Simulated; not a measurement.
# Charge state −2 of V_Si in SiO2 (P4_2/mnm)

One charge state (−2) of a vacancy in SiO2 (P4_2/mnm), run in a cell of 96 host atoms with 1 Si taken out.

Program: an electronic-structure code. Level of theory: plane-wave PAW DFT, r2SCAN; relaxation and single points of a defect supercell at fixed charge in a uniform background. Results are calculated unless marked as measured.

## Step 1: The starting structure

The cell holds 95 atoms: 31 Si and 64 O. Cell: a = 9.926 Å, b = 9.926 Å, c = 11.836 Å, α = 53.4°, β = 53.4°, γ = 73.2°. It derives from SiO2 (space group P4_2/mnm). Nearest the centre at fractional (0.500, 0.500, 0.500): O24 at 1.76 Å, O22 at 1.76 Å, O83 at 1.76 Å, O81 at 1.76 Å, O88 at 1.81 Å, O79 at 1.81 Å, Si74 at 2.67 Å, Si14 at 2.67 Å. The cell carries charge −2.

The host's dielectric constants go in as inputs: (3.41, 3.41, 3.58) for the electrons alone, (11.60, 11.60, 9.01) with the ions, computed on the host (DFPT, PBEsol, on the r2SCAN cell), and a cell off the functional's own equilibrium shifts the ionic part.

The cell's shortest repeat is 9.9 Å.

## Step 2: Geometry, r2SCAN

Random displacements of about 0.05 Å break the site symmetry at the start, so that the relaxation can reach a distorted minimum if there is one. Forces are taken at one point at (¼, ¼, ¼). The cell holds 2 electrons more than the neutral one, with a uniform background that keeps it neutral on the whole.

The input, qm2.relax/input.yaml:

```yaml
crystal:
  lattice:
    - [0.0, 8.36959071, 5.3368095]
    - [8.36959071, 0.0, 5.3368095]
    - [8.36959071, 8.36959071, 0.0]
  atoms:
    - { symbol: Si, position: [0.0, 0.0, 0.0] }
    - { symbol: Si, position: [0.25, 0.25, 0.25] }
[... 1 atom line left out ...]
    - { symbol: Si, position: [0.375, 0.375, 0.375] }
[... 9 atom lines left out ...]
    - { symbol: Si, position: [0.25, 0.25, 0.75] }
[... 1 atom line left out ...]
    - { symbol: Si, position: [0.375, 0.375, 0.875] }
[... 1 atom line left out ...]
    - { symbol: O, position: [0.25, 0.25, 0.90305167] }
[... 1 atom line left out ...]
    - { symbol: O, position: [0.25, 0.25, 0.59694833] }
    - { symbol: O, position: [0.02805167, 0.22194833, 0.875] }
    - { symbol: O, position: [0.27805167, 0.47194833, 0.625] }
    - { symbol: O, position: [0.22194833, 0.02805167, 0.875] }
    - { symbol: O, position: [0.47194833, 0.27805167, 0.625] }
[... 3 atom lines left out ...]
    - { symbol: Si, position: [0.375, 0.875, 0.375] }
    - { symbol: O, position: [0.0, 0.5, 0.15305167] }
    - { symbol: O, position: [0.25, 0.75, 0.40305167] }
    - { symbol: O, position: [0.0, 0.5, 0.34694833] }
[... 3 atom lines left out ...]
    - { symbol: O, position: [0.22194833, 0.52805167, 0.375] }
    - { symbol: O, position: [0.47194833, 0.77805167, 0.125] }
[... 2 atom lines left out ...]
    - { symbol: Si, position: [0.125, 0.625, 0.625] }
[... 1 atom line left out ...]
    - { symbol: O, position: [0.0, 0.5, 0.65305167] }
[... 1 atom line left out ...]
    - { symbol: O, position: [0.0, 0.5, 0.84694833] }
    - { symbol: O, position: [0.25, 0.75, 0.59694833] }
[... 2 atom lines left out ...]
    - { symbol: O, position: [0.22194833, 0.52805167, 0.875] }
    - { symbol: O, position: [0.47194833, 0.77805167, 0.625] }
[... 3 atom lines left out ...]
    - { symbol: Si, position: [0.875, 0.375, 0.375] }
    - { symbol: O, position: [0.5, 0.0, 0.15305167] }
    - { symbol: O, position: [0.75, 0.25, 0.40305167] }
    - { symbol: O, position: [0.5, 0.0, 0.34694833] }
[... 1 atom line left out ...]
    - { symbol: O, position: [0.52805167, 0.22194833, 0.375] }
    - { symbol: O, position: [0.77805167, 0.47194833, 0.125] }
[... 4 atom lines left out ...]
    - { symbol: Si, position: [0.625, 0.125, 0.625] }
[... 1 atom line left out ...]
    - { symbol: O, position: [0.5, 0.0, 0.65305167] }
[... 1 atom line left out ...]
    - { symbol: O, position: [0.5, 0.0, 0.84694833] }
    - { symbol: O, position: [0.75, 0.25, 0.59694833] }
    - { symbol: O, position: [0.52805167, 0.22194833, 0.875] }
    - { symbol: O, position: [0.77805167, 0.47194833, 0.625] }
[... 3 atom lines left out ...]
    - { symbol: Si, position: [0.75, 0.75, 0.25] }
    - { symbol: Si, position: [0.625, 0.625, 0.125] }
[... 1 atom line left out ...]
    - { symbol: O, position: [0.5, 0.5, 0.15305167] }
    - { symbol: O, position: [0.75, 0.75, 0.40305167] }
    - { symbol: O, position: [0.5, 0.5, 0.34694833] }
    - { symbol: O, position: [0.75, 0.75, 0.09694833] }
    - { symbol: O, position: [0.52805167, 0.72194833, 0.375] }
    - { symbol: O, position: [0.77805167, 0.97194833, 0.125] }
    - { symbol: O, position: [0.72194833, 0.52805167, 0.375] }
[... 2 atom lines left out ...]
    - { symbol: Si, position: [0.625, 0.625, 0.625] }
[... 1 atom line left out ...]
    - { symbol: O, position: [0.5, 0.5, 0.65305167] }
[... 1 atom line left out ...]
    - { symbol: O, position: [0.5, 0.5, 0.84694833] }
[... 4 atom lines left out ...]
    - { symbol: O, position: [0.97194833, 0.77805167, 0.625] }
  host:
    repeats: [2, 2, 2]
    atoms:
      - { symbol: Si, position: [0.0, 0.0, 0.0] }
      - { symbol: Si, position: [0.5, 0.5, 0.5] }
      # ... 10 more atoms of the perfect host
total_charge: -2
basis:
  ecutwfc: 500
  xc_grid: 2
hamiltonian:
  xc: r2scan
  pseudopotentials: { kind: paw, paw: { folder: soft_1 } }
kpoints:
  mp_grid: { grid: [1, 1, 1], shift: [0.25, 0.25, 0.25] }
scf:
  occupations: { method: fixed }
  max_iter: 80
output:
  forces: true
  charged_corrections:
    epsilon: [3.41, 3.41, 3.58]
    static_epsilon: [11.6, 11.6, 9.01]
    defect_position: [0.5, 0.5, 0.5]
relax:
  f_tol: 0.02
  max_steps: 80
  random_displacement: { amplitude: 0.05, seed: 6319 }
checkpoint:
  write: "../qm2.relax.run"
  compress: false
  write_wavefunctions: true
  write_every: 100000
```

The run is started by

```sh
$ dft run input.yaml --threads 4 --pin off --max-ram 15073MiB --backend cpu --events-out ev --progress --plain --runs-dir out
```

Numbers of over 12 decimals in the logs are rounded to 6 here.

The log of the run:

```text
[... repeated set-up lines and file paths are left out, and long positions are rounded to six places ...]
Engine: dft, aarch64-unknown-linux-gnu
Pseudopotentials: kind: paw
Pseudopotential: Si, paw, valence charge 4, recommended cutoff 500 eV (meta_gga), soft_1/Si.paw
Pseudopotential: O, paw, valence charge 6, recommended cutoff 500 eV (meta_gga), soft_1/O.paw
Functional definition: r2SCAN
  parameter k0 = 0.174
  parameter k1 = 0.065
  parameter a1 = 4.9479
  exchange = r2scan_x(k0 = k0, k1 = k1, a1 = a1)
  correlation = r2scan_c
Crystal: 95 atoms, lattice volume = 747.688 Å³
Basis set: ecut = 500 eV, 18959 PW (Γ), exchange–correlation on 150×150×180 points (8 copies of the dense FFT grid, shifted against one another)
Bands: 350, of which v1, the nominal top of the filled ones, is band 255 counted from 1 (254 counted from 0)
Symmetry: 1 space group operations
k-points: 1
Non-local potential: Si, projectors of the file, l = 0: 2, l = 1: 2, l = 2: 1
Non-local potential: O, projectors of the file, l = 0: 2, l = 1: 2, l = 2: 1
PAW form: soft (Blöchl's): semilocal exchange-correlation on the pseudo side does not see the compensation charge
PAW frozen core: Si, regenerated for the run's functional (the file was generated under x = pbe(κ = 0.804, μ = 0.219515), c = pbe(β = 0.066725))
PAW frozen core: O, regenerated for the run's functional (the file was generated under x = pbe(κ = 0.804, μ = 0.219515), c = pbe(β = 0.066725))
PAW one-centre angular grid: Si, 302 points (default); XC on 160 Gauss nodes
PAW one-centre angular grid: O, 302 points (default); XC on 160 Gauss nodes
Initial density: superposition of atomic densities (chi_scale 0.1, normalization cell, long waves kept (reshape's long-wave potential 0.28 eV rms))
Initial wavefunctions: pseudopotential atomic-orbital guess
Functional: x = r2scan, c = r2scan; τ floored in thin density (d = 2e-4 eV/Å³)
SCF iter   1: F=—  HF=-56283.170171 eV  |F-HF|=—  |Δ(HF+E_count)|=         —  Δρ=1.38e-1  dr2=1.20e2  dr2_τ=1.68e1  ethr=3.10e-3  ⟨swp⟩=6.0  Hψ=1315  notcnv=0  defer=93
preconditioner: auto → Resta (q_TF=auto, 2.560 Å⁻¹)  ε∞=3.2  [insulator: Δε(μ)=0.281 eV  Ē_g=20.740 eV  n_scr=200 (ndim 8)  ℏωp=30.7 eV  f_vac=0.000  ε∞_Penn≈3.2]
SCF iter   2: F=—  HF=-56267.151446 eV  |F-HF|=—  |Δ(HF+E_count)|=    1.60e1  Δρ=5.97e-2  dr2=1.97e1  dr2_τ=2.61e0  ethr=3.10e-3  ⟨swp⟩=3.0  Hψ=620  notcnv=0  defer=93
SCF iter   3: F=—  HF=-56272.836235 eV  |F-HF|=—  |Δ(HF+E_count)|=    5.68e0  Δρ=5.16e-2  dr2=1.83e1  dr2_τ=1.68e0  ethr=3.10e-3  ⟨swp⟩=3.0  Hψ=564  notcnv=0  defer=92
SCF iter   4: F=—  HF=-56270.210659 eV  |F-HF|=—  |Δ(HF+E_count)|=    2.63e0  Δρ=2.70e-2  dr2=4.39e0  dr2_τ=2.37e-1  ethr=3.10e-3  ⟨swp⟩=3.0  Hψ=558  notcnv=0  defer=93
SCF iter   5: F=—  HF=-56271.721486 eV  |F-HF|=—  |Δ(HF+E_count)|=    1.51e0  Δρ=4.46e-2  dr2=1.75e1  dr2_τ=9.51e-1  ethr=8.60e-4  ⟨swp⟩=3.0  Hψ=559  notcnv=0  defer=93  recentre
SCF iter   6: F=—  HF=-56271.439507 eV  |F-HF|=—  |Δ(HF+E_count)|=   2.82e-1  Δρ=3.59e-2  dr2=1.16e1  dr2_τ=5.08e-1  ethr=8.60e-4  ⟨swp⟩=3.0  Hψ=565  notcnv=0  defer=93
SCF iter   7: F=—  HF=-56270.633698 eV  |F-HF|=—  |Δ(HF+E_count)|=   8.06e-1  Δρ=2.34e-2  dr2=5.22e0  dr2_τ=1.66e-1  ethr=8.60e-4  ⟨swp⟩=2.0  Hψ=456  notcnv=0  defer=93
SCF iter   8: F=—  HF=-56270.302548 eV  |F-HF|=—  |Δ(HF+E_count)|=   3.31e-1  Δρ=1.26e-2  dr2=1.37e0  dr2_τ=3.06e-2  ethr=8.60e-4  ⟨swp⟩=2.0  Hψ=359  notcnv=0  defer=92
SCF iter   9: F=—  HF=-56270.238533 eV  |F-HF|=—  |Δ(HF+E_count)|=   6.40e-2  Δρ=9.33e-3  dr2=6.04e-1  dr2_τ=1.84e-2  ethr=2.69e-4  ⟨swp⟩=2.0  Hψ=260  notcnv=0  defer=92
SCF iter  10: F=—  HF=-56270.249022 eV  |F-HF|=—  |Δ(HF+E_count)|=   1.05e-2  Δρ=1.08e-2  dr2=1.23e0  dr2_τ=4.44e-2  ethr=1.18e-4  ⟨swp⟩=2.0  Hψ=454  notcnv=0  defer=93
SCF iter  11: F=—  HF=-56270.210712 eV  |F-HF|=—  |Δ(HF+E_count)|=   3.83e-2  Δρ=6.23e-3  dr2=3.46e-1  dr2_τ=2.03e-2  ethr=1.18e-4  ⟨swp⟩=2.0  Hψ=269  notcnv=0  defer=93
SCF iter  12: F=—  HF=-56270.198930 eV  |F-HF|=—  |Δ(HF+E_count)|=   1.18e-2  Δρ=4.76e-3  dr2=1.58e-1  dr2_τ=3.88e-3  ethr=6.79e-5  ⟨swp⟩=2.0  Hψ=359  notcnv=0  defer=92
SCF iter  13: F=—  HF=-56270.192245 eV  |F-HF|=—  |Δ(HF+E_count)|=   6.68e-3  Δρ=2.53e-3  dr2=3.63e-2  dr2_τ=1.01e-3  ethr=3.09e-5  ⟨swp⟩=2.0  Hψ=260  notcnv=0  defer=92
SCF iter  14: F=—  HF=-56270.189496 eV  |F-HF|=—  |Δ(HF+E_count)|=   2.75e-3  Δρ=1.97e-3  dr2=2.89e-2  dr2_τ=8.57e-4  ethr=7.12e-6  ⟨swp⟩=2.0  Hψ=267  notcnv=0  defer=92
SCF iter  15: F=—  HF=-56270.187881 eV  |F-HF|=—  |Δ(HF+E_count)|=   1.61e-3  Δρ=1.14e-3  dr2=1.12e-2  dr2_τ=4.91e-4  ethr=5.67e-6  ⟨swp⟩=2.0  Hψ=453  notcnv=0  defer=92
SCF iter  16: F=—  HF=-56270.187382 eV  |F-HF|=—  |Δ(HF+E_count)|=   4.98e-4  Δρ=6.49e-4  dr2=3.50e-3  dr2_τ=1.03e-4  ethr=2.20e-6  ⟨swp⟩=2.0  Hψ=260  notcnv=0  defer=92
SCF iter  17: F=—  HF=-56270.187925 eV  |F-HF|=—  |Δ(HF+E_count)|=   5.43e-4  Δρ=4.14e-4  dr2=8.70e-4  dr2_τ=6.16e-5  ethr=6.86e-7  ⟨swp⟩=2.0  Hψ=267  notcnv=0  defer=91
SCF iter  18: F=—  HF=-56270.187889 eV  |F-HF|=—  |Δ(HF+E_count)|=   3.67e-5  Δρ=2.50e-4  dr2=4.47e-4  dr2_τ=3.05e-5  ethr=1.71e-7  ⟨swp⟩=2.0  Hψ=452  notcnv=0  defer=91
SCF iter  19: F=—  HF=-56270.187871 eV  |F-HF|=—  |Δ(HF+E_count)|=   1.73e-5  Δρ=7.41e-5  dr2=2.48e-5  dr2_τ=2.28e-6  ethr=8.77e-8  ⟨swp⟩=1.0  Hψ=259  notcnv=0  defer=91
SCF iter  20: F=—  HF=-56270.187874 eV  |F-HF|=—  |Δ(HF+E_count)|=   2.89e-6  Δρ=7.20e-5  dr2=4.66e-5  dr2_τ=3.02e-6  ethr=4.86e-9  ⟨swp⟩=2.0  Hψ=456  notcnv=0  defer=91
SCF iter  21: F=—  HF=-56270.187875 eV  |F-HF|=—  |Δ(HF+E_count)|=   2.16e-7  Δρ=6.61e-5  dr2=2.64e-5  dr2_τ=1.90e-6  ethr=4.86e-9  ⟨swp⟩=2.0  Hψ=456  notcnv=0  defer=91
SCF iter  22: F=-56270.187872 eV  HF=-56270.187874 eV  |F-HF|=1.79e-6  |Δ(HF+E_count)|=   8.69e-7  Δρ=2.12e-5  dr2=2.84e-6  dr2_τ=2.11e-7  ethr=1.96e-9  ⟨swp⟩=3.0  Hψ=834  notcnv=0
SCF 1 converged in 22 iterations: F = -56270.187872 eV  dr2 = 2.84e-6
  greatest PAW one-centre occupation: 0.880 electrons in one spin orbital (limit 2), on the O atom at site 78 (counted from 0), in its partial waves of l = 0
relax step   1: F+E_penalty+E_count = -56270.18787193 eV  Δ(F+E_penalty+E_count) = +0.000e0 eV  max|allowed force component| = 4.746e0 eV/Å  Δτ_max = 0.0000 Å  (22 SCF iters, dr2 threshold 1.00e-5 eV, accepted)
[... the SCF cycles and remarks between the steps are left out from here to the last step ...]
relax step   2: F+E_penalty+E_count = -56273.35893559 eV  Δ(F+E_penalty+E_count) = -3.171e0 eV  max|allowed force component| = 3.551e0 eV/Å  Δτ_max = 0.0895 Å  (14 SCF iters, dr2 threshold 1.00e-4 eV, accepted)
relax step   3: F+E_penalty+E_count = -56275.58556245 eV  Δ(F+E_penalty+E_count) = -2.227e0 eV  max|allowed force component| = 3.145e-1 eV/Å  Δτ_max = 0.1133 Å  (10 SCF iters, dr2 threshold 1.00e-4 eV, accepted)
relax step   4: F+E_penalty+E_count = -56275.61512680 eV  Δ(F+E_penalty+E_count) = -2.956e-2 eV  max|allowed force component| = 2.626e-1 eV/Å  Δτ_max = 0.0621 Å  (10 SCF iters, dr2 threshold 6.18e-6 eV, accepted)
relax step   5: F+E_penalty+E_count = -56275.63753279 eV  Δ(F+E_penalty+E_count) = -2.241e-2 eV  max|allowed force component| = 3.871e-2 eV/Å  Δτ_max = 0.0285 Å  (9 SCF iters, dr2 threshold 4.31e-6 eV, accepted)
relax step   6: F+E_penalty+E_count = -56275.63449123 eV  Δ(F+E_penalty+E_count) = +3.042e-3 eV  max|allowed force component| = 9.041e-2 eV/Å  Δτ_max = 0.0108 Å  (10 SCF iters, rejected (line search))
SCF iter   1: F=—  HF=-56275.636372 eV  |F-HF|=—  |Δ(HF+E_count)|=         —  Δρ=5.65e-4  dr2=1.27e-3  dr2_τ=1.57e-2  ethr=2.82e-6  ⟨swp⟩=5.0  Hψ=693  notcnv=0  defer=93
SCF iter   2: F=—  HF=-56275.637533 eV  |F-HF|=—  |Δ(HF+E_count)|=   1.16e-3  Δρ=3.33e-4  dr2=4.85e-4  dr2_τ=2.62e-5  ethr=2.50e-7  ⟨swp⟩=2.0  Hψ=584  notcnv=0  defer=93
SCF iter   3: F=—  HF=-56275.637774 eV  |F-HF|=—  |Δ(HF+E_count)|=   2.40e-4  Δρ=6.15e-4  dr2=3.54e-3  dr2_τ=1.78e-4  ethr=9.52e-8  ⟨swp⟩=3.0  Hψ=490  notcnv=0  defer=88  recentre
SCF iter   4: F=—  HF=-56275.637525 eV  |F-HF|=—  |Δ(HF+E_count)|=   2.48e-4  Δρ=1.13e-4  dr2=9.88e-5  dr2_τ=8.14e-6  ethr=9.52e-8  ⟨swp⟩=3.0  Hψ=462  notcnv=0  defer=87
SCF iter   5: F=—  HF=-56275.638210 eV  |F-HF|=—  |Δ(HF+E_count)|=   6.85e-4  Δρ=6.04e-5  dr2=2.09e-5  dr2_τ=1.94e-6  ethr=1.94e-8  ⟨swp⟩=2.0  Hψ=271  notcnv=0  defer=87
SCF iter   6: F=—  HF=-56275.638210 eV  |F-HF|=—  |Δ(HF+E_count)|=   2.59e-7  Δρ=3.56e-5  dr2=6.01e-6  dr2_τ=5.68e-7  ethr=4.10e-9  ⟨swp⟩=2.0  Hψ=457  notcnv=0  defer=87
SCF iter   7: F=—  HF=-56275.638211 eV  |F-HF|=—  |Δ(HF+E_count)|=   8.97e-7  Δρ=1.82e-5  dr2=2.35e-6  dr2_τ=2.47e-7  ethr=1.18e-9  ⟨swp⟩=2.0  Hψ=460  notcnv=0  defer=87
SCF iter   8: F=—  HF=-56275.638211 eV  |F-HF|=—  |Δ(HF+E_count)|=   1.12e-7  Δρ=5.25e-6  dr2=1.81e-7  dr2_τ=1.61e-8  ethr=4.60e-10  ⟨swp⟩=2.0  Hψ=460  notcnv=0  defer=87
SCF iter   9: F=-56275.638211 eV  HF=-56275.638211 eV  |F-HF|=2.37e-8  |Δ(HF+E_count)|=   1.39e-8  Δρ=3.15e-6  dr2=4.59e-8  dr2_τ=4.01e-9  ethr=1.96e-11  ⟨swp⟩=4.0  Hψ=1056  notcnv=0
SCF 7 converged in 9 iterations: F = -56275.638211 eV  dr2 = 4.59e-8
relax step   7: F+E_penalty+E_count = -56275.63821106 eV  Δ(F+E_penalty+E_count) = -6.783e-4 eV  max|allowed force component| = 7.873e-3 eV/Å  Δτ_max = 0.0039 Å  (9 SCF iters, accepted)
NSCF: frozen V_eff on 1 k-points
the band table was solved once a step of the walk had ended and its energy, with any forces and stress, was formed, with the checks that follow a solve (1793 applications of the Hamiltonian). They found nothing against the state; [...]
iter 1 solved again at ethr=9.01e-12 eV; its pass at ethr=3.10e-3 eV (dr2=4.60e-8 eV) is discarded
SCF iter   1: F=—  HF=-56275.638211 eV  |F-HF|=—  |Δ(HF+E_count)|=         —  Δρ=3.15e-6  dr2=4.59e-8  dr2_τ=4.01e-9  ethr=9.01e-12  ⟨swp⟩=1.0  Hψ=973  notcnv=0
SCF iter   2: F=-56275.638211 eV  HF=-56275.638211 eV  |F-HF|=5.22e-8  |Δ(HF+E_count)|=   1.59e-9  Δρ=2.71e-6  dr2=6.27e-8  dr2_τ=4.01e-9  ethr=8.99e-12  ⟨swp⟩=4.0  Hψ=824  notcnv=0
SCF 8 converged in 2 iterations: F = -56275.638211 eV  dr2 = 6.27e-8
NSCF: frozen V_eff on 1 k-points
the band table was solved once a step of the walk had ended and its energy, with any forces and stress, was formed, with the checks that follow a solve (1159 applications of the Hamiltonian). They found nothing against the state; [...]
SCF converged after 2 iterations
Free energy (F): -56275.638211 eV
Harris-Foulkes:  -56275.638211 eV  (|F-HF|=5.22e-8)
Internal energy: -56275.638211 eV  (E = F + TS)
E sigma→0 (E₀):  -56275.638211 eV
Fermi energy:    9.684670 eV
--- Per-component energies (eV) ---
  E_band       = 525.440731
  E_kinetic    = 12674.975439
  E_local      = -19667.821467  (includes V_loc(G=0)·N_el)
  E_nonlocal   = 3919.002087
  E_hartree    = 7225.350826
  E_xc         = -6315.401530
  E_vxc        = -8328.600630  (∫ρ·V_xc dr)
  E_paw        = -26680.985737  (= ΣΔE_a)
  E_vpaw       = -3020.210547  (= ΣTr[D̂ρ^β])
  E_aug_tail   = 0.019967  (compensation charges beyond the density's cutoff)
  E_vtau       = 497.374320  (kinetic-family band-sum trace: ∫τ·v_τ [+ j·A + Jᵃ·Aᵃ] dr)
  E_ewald      = -27426.364138
  E_core_change = -4.413658  (= ΣΔE_core)
  E_smearing   = -0.000000  (= −TS)
  E_closure    = 0.000000  (closes the sum)
  E_deformation_potential = -37.737988  (in the stress; not in F)
  Σ components = -56275.638211   (vs F -56275.638211, Δ=0.00e0)
--- Forces (eV/Å), atoms counted from 1 ---
  atom   1  Si    -0.00187317    -0.00032025    -0.00066213
  atom   2  Si    -0.00347173     0.00311893    -0.00150769
  [... 11 atoms left out ...]
  atom  14  Si    -0.00082514     0.00654702    -0.00006152
  [... 7 atoms left out ...]
  atom  22  O     -0.00123405    -0.00055450     0.00144471
  [... 1 atom left out ...]
  atom  24  O     -0.00553639    -0.00005691     0.00371952
  [... 5 atoms left out ...]
  atom  30  O     -0.00662678    -0.00023562     0.00314796
  [... 23 atoms left out ...]
  atom  54  O     -0.00284454    -0.00265100     0.00244521
  [... 19 atoms left out ...]
  atom  74  Si    -0.00656064     0.00041895    -0.00284438
  [... 4 atoms left out ...]
  atom  79  O     -0.00352771     0.00080477     0.00506371
  [... 1 atom left out ...]
  atom  81  O      0.00612345     0.00385389     0.00006923
  [... 1 atom left out ...]
  atom  83  O     -0.00190863    -0.00537621    -0.00148902
  [... 4 atoms left out ...]
  atom  88  O      0.00091821     0.00074240    -0.00397920
  [... 7 atoms left out ...]
  max |Σ_I F_I| component: 1.54e-3 eV/Å
--- Charged-cell corrections in eV (Makov–Payne, q = -2.000 e, ε = [11.600, 11.600, 9.010]) ---
  F (periodic)     = -56275.638211  (uncorrected; the corrections below are reported, never added to it)
  E_corr1          = +0.859523  (monopole, q²α_M/2ε̄L, of the cell on which ε is isotropic)
  F Makov-Payne    = -56274.778688  (F + E_corr1; no measured alignment; for a localised charge, not one spread in a band: unchecked)
  no potential alignment in this run, which stands beside a crystal: run the host's input off dft write-host-input, and read the two finished runs by dft place-levels (neither reads a slab, a wire or a sheet, whose cell leaves a vacuum)
--- Band table (eV) ---
  k-point 0: bands = ["-13.7280", "-13.0587", "-12.9326", "-12.8238", [... 342 left out ...] "23.6485", "23.7018", "23.7794", "23.8143"]
--- Relaxed structure (7 steps of the walk, 6 accepted, 0 SCFs on fresh bases) ---
  F+E_penalty+E_count = -56275.63821106 eV   max|allowed force component| = 7.873e-3 eV/Å
  atoms:
    - { symbol: Si, position: [0.000760, 0.000257, -0.000451] }
    - { symbol: Si, position: [0.250281, 0.249830, 0.250055] }
    [... 11 atoms left out ...]
    - { symbol: Si, position: [0.262192, 0.261772, 0.737837] }
    [... 7 atoms left out ...]
    - { symbol: O, position: [0.261778, 0.469309, 0.635032] }
    [... 1 atom left out ...]
    - { symbol: O, position: [0.469738, 0.261306, 0.635089] }
    [... 5 atoms left out ...]
    - { symbol: O, position: [0.249918, 0.751223, 0.402083] }
    [... 23 atoms left out ...]
    - { symbol: O, position: [0.751642, 0.249493, 0.402078] }
    [... 19 atoms left out ...]
    - { symbol: Si, position: [0.739255, 0.738804, 0.261260] }
    [... 4 atoms left out ...]
    - { symbol: O, position: [0.500567, 0.500102, 0.339318] }
    [... 1 atom left out ...]
    - { symbol: O, position: [0.531704, 0.739201, 0.364011] }
    [... 1 atom left out ...]
    - { symbol: O, position: [0.739709, 0.531244, 0.364112] }
    [... 4 atoms left out ...]
    - { symbol: O, position: [0.500912, 0.500443, 0.659776] }
    [... 7 atoms left out ...]
```

Wall time 3.1 min (4 threads of Arm Neoverse V2, shared host); peak memory 2.4 GiB.

The steps of the relaxation:

```
step  energy less that of the first step (eV)  largest force component (eV/Å)
   1                                   0.0000                          4.7463
   2                                  -3.1711                          3.5510
   3                                  -5.3977                          0.3145
   4                                  -5.4273                          0.2626
   5                                  -5.4497                          0.0387
   6                                  -5.4466                          0.0904
   7                                  -5.4503                          0.0079
```

Relaxation step 6 was tried and not accepted.

The atoms that moved most (Å, from the sites as typed, ahead of the random displacement, the mean shift of all atoms taken out):

```
atom      dx      dy      dz  length
 O22   0.063  -0.055  -0.106   0.135
 O83  -0.063   0.055   0.106   0.135
 O24  -0.054   0.063  -0.107   0.135
 O81   0.054  -0.064   0.106   0.135
Si14  -0.002  -0.002   0.123   0.123
Si74   0.002   0.002  -0.122   0.122
 O79  -0.061  -0.062  -0.002   0.087
 O88   0.062   0.061   0.002   0.087
```

The largest force component ends at 0.0079 eV/Å, within the tolerance of 0.02 eV/Å. The energy fell by 5.45 eV, counted from the randomly displaced start.

The atoms nearest to the centre after the run:

```
atom  distance (Å)
 O22         1.889
 O24         1.893
 O81         1.897
 O79         1.898
 O88         1.899
 O83         1.901
Si14         2.541
Si74         2.551
```

[end of part 1 of 2]

[Logs are printed without paths, hosts, clocks, repeated set-up lines and the standing remarks that a program may print on its own settings, such as how far it seeks lower states.]

[Hosts, paths, dates, database ids (printed as entryN), source tags and the programs' standing remarks are cut or masked in the printed files.]

[A defect's name tells the site on which it was built; relaxed atoms can leave that site.]

[For some hosts the program warned that the k-mesh of the response run may be too coarse for force constants and the static dielectric constant; such warnings are not shown here.]
